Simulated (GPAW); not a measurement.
## Cl/Co(0001) in an electric field

The cell holds 5 atoms: 4 Co and 1 Cl. Its edges and angles: a = 2.510 Å, b = 2.510 Å, c = 26.012 Å, α = 90.0°, β = 90.0°, γ = 60.0°. Vacuum lies along c.

```xyz
5
Lattice="2.5100 0.0000 0.0000 1.2550 2.1737 0.0000 0.0000 0.0000 26.0124" Properties=species:S:1:pos:R:3
Co    2.5100    1.4491    9.0000
Co    0.0000    0.0000   11.0356
Co    2.5100    1.4491   13.0732
Co    0.0000    0.0000   15.0546
Cl    1.2550    0.7246   17.1234
```

| Quantity | Value |
| --- | --- |
| method | GPAW, PAW setups; slab in vacuum (and 2 further levels or steps) |
| program | GPAW 26.7.0 |
| settings of one run | mode pw, cutoff 400 eV, PBE, k mesh (14, 14), fermi-dirac smearing, smearing width 0.1 eV, nbands 160, dipole on, probe 6.8 Å, collinear spin, starting moments 1.7 1.7 1.7 1.7 0 μB |
| cost | 10 runs, 2.7 h in all on 1 thread of Arm Neoverse V2, shared host (the runs of this entry) |
| notes | One magnetic start was tried; another order may lie lower. The in-plane lattice was kept as typed, which isn’t the functional’s own and leaves some strain; spin-orbit coupling and temperature are left out. |
| work function, upper and lower face | 4.426 and 4.996 eV |
| dipole along the normal | 0.0173 e Å |
| induced dipole per field | 0.328 e Å per V/Å |
| out-of-plane polarisability per area, α/(ε0 A) | 10.9 Å |

The field induces 0.328 e Å per V/Å, a polarisable thickness α/(ε0 A) of 10.9 Å beside 8.12 Å between the outermost nuclei. A perfect conductor would give the distance between its two image planes; a dielectric of thickness t gives t(1 - 1/ε). The two faces differ by 0.57 eV, the step that the slab's dipole makes (e p/(ε0 A) gives 0.57 eV), so the dipole layer is needed.

[Logs are printed without paths, hosts, clocks, repeated set-up lines and the standing remarks that a program may print on its own settings, such as how far it seeks lower states.]

[Hosts, paths, dates, database ids (printed as entryN), source tags and the programs' standing remarks are cut or masked in the printed files.]
